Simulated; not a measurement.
# Calculated records

```
! title: Simulated STM of Al(110) with every third atom of each close-packed row removed
! method: plane-wave DFT, PBEsol, built-in PAW; Tersoff-Hamann images (and 3 further levels or steps)
! program: unnamed code
! settings of one run: cutoff 420 eV, 16×8×1 k-mesh, Fermi-Dirac occupations, smearing width 0.05 eV, surface Al(110) with every third atom of each close-packed row removed, biases (-0.1, -0.5, -1, 0.1, 0.5, 1) V, heights (2.5, 4) Å
! cost: 6 runs, 17 min in all on 2 threads of Arm Neoverse N1, shared host (the runs of this entry)
! notes: The program’s warnings: xc potential rough in thin density. Windows of 0.1 eV or less hold few states of the mesh, so their images are sensitive to sampling. The in-plane cell was held at the value typed in, not relaxed.
! work function: 4.26 eV
! filled states, sample bias -0.1 V, setpoint the mean density at 4 Å: corrugation 1.3 Å, highest over Al
! filled states, sample bias -0.5 V, setpoint the mean density at 4 Å: corrugation 1.5 Å, highest 1.4 Å off the nearest upper atom (Al)
! filled states, sample bias -1 V, setpoint the mean density at 4 Å: corrugation 1.4 Å, highest 1.4 Å off the nearest upper atom (Al)
! empty states, sample bias +0.1 V, setpoint the mean density at 4 Å: corrugation 0.78 Å, highest over Al
! empty states, sample bias +0.5 V, setpoint the mean density at 4 Å: corrugation 0.69 Å, highest over Al
! empty states, sample bias +1 V, setpoint the mean density at 4 Å: corrugation 0.84 Å, highest over Al
CELL_PARAMETERS angstrom
4.05000 0.00000 0.00000
0.00000 8.59135 0.00000
0.00000 0.00000 22.72756
ATOMIC_POSITIONS crystal
Al 0.00000 0.00000 0.37400
Al 0.00000 0.33333 0.37400
Al 0.00000 0.66667 0.37400
Al 0.50000 0.16667 0.43700
Al 0.50000 0.50000 0.43700
Al 0.50000 0.83333 0.43700
Al 0.00000 0.99339 0.49636
Al 0.00000 0.33995 0.49636
Al 0.00000 0.66667 0.50151
Al 0.50000 0.16667 0.55668
Al 0.50000 0.50322 0.56441
Al 0.50000 0.83012 0.56441
Al 0.00000 0.00710 0.61584
Al 0.00000 0.32624 0.61584
```

[Logs are printed without paths, hosts, clocks, repeated set-up lines and the standing remarks that a program may print on its own settings, such as how far it seeks lower states.]

[Hosts, paths, dates, database ids (printed as entryN), source tags and the programs' standing remarks are cut or masked in the printed files.]
